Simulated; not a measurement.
Entries from a set of simulations; values are calculated unless marked as measured.

### Hybrid functionals on random alloy of the zinc-blende GaP-InP line, x = 0.75 (64 atoms)

The cell holds 64 atoms: 8 Ga, 32 P and 24 In. Its edges and angles: a = 11.695 Å, b = 11.695 Å, c = 11.695 Å, α = 90.0°, β = 90.0°, γ = 90.0°. It derives from GaP (zinc-blende GaP-InP) and InP, repeated 2×2×2. zinc-blende GaP-InP: 64 atoms, 24 of 32 Ga sites given to In at random, cell and internal coordinates interpolated linearly between the end members (Vegard's rule); not relaxed, displaced by a Gaussian of 0.02 A. Lattice constants are starting values near those of PBE.

* method: Kohn-Sham DFT, PBE, PAW (set soft_2), plane waves (and 6 further levels or steps)
* program: unnamed code
* settings of one run: cutoff 420 eV, 1×1×1 k-mesh, fixed occupations, threads 4, repeats 1×1×1, PAW set soft 2
* cost: 8 runs, 15 min in all on 4 threads of INTEL XEON PLATINUM 8581C at 2.30GHz (Emerald Rapids), shared host (the runs of this entry)
* notes: One k-point samples the zone, so gaps and level spacings can miss the band edges. The geometry was built by rule, was displaced at random and isn’t relaxed at this level: its force components are 0.47 eV/Å r.m.s. The host structure and its lattice constant were typed by rule, without a check against the phase diagram. Only the Γ point is sampled, in a cell whose shortest periodic width is 12 Å.
* free energy per atom: -2950.0809 eV/atom
* density: 4.469 g/cm³
* pressure: 0.7926 GPa
* r.m.s. force component: 0.4704 eV/Å
* spacing of highest filled and lowest empty level: 0.5643 eV
* wall time of the 8 DFT runs: 15 min

In order of size, the gap is 0.335 eV (LDA), 0.473 eV (PBEsol), 0.564 eV (PBE), 1 eV (r2SCAN), 1.40 eV (HSE06), 1.63 eV (B3LYP) and 2.07 eV (PBE0). Among the changes of functional, dispersion, potentials or spin set against this reference, functional LDA moves the forces most, by 36 meV/Å r.m.s. (7.7 %).

[Hosts, paths, dates, database ids (printed as entryN), source tags and the programs' standing remarks are cut or masked in the printed files.]
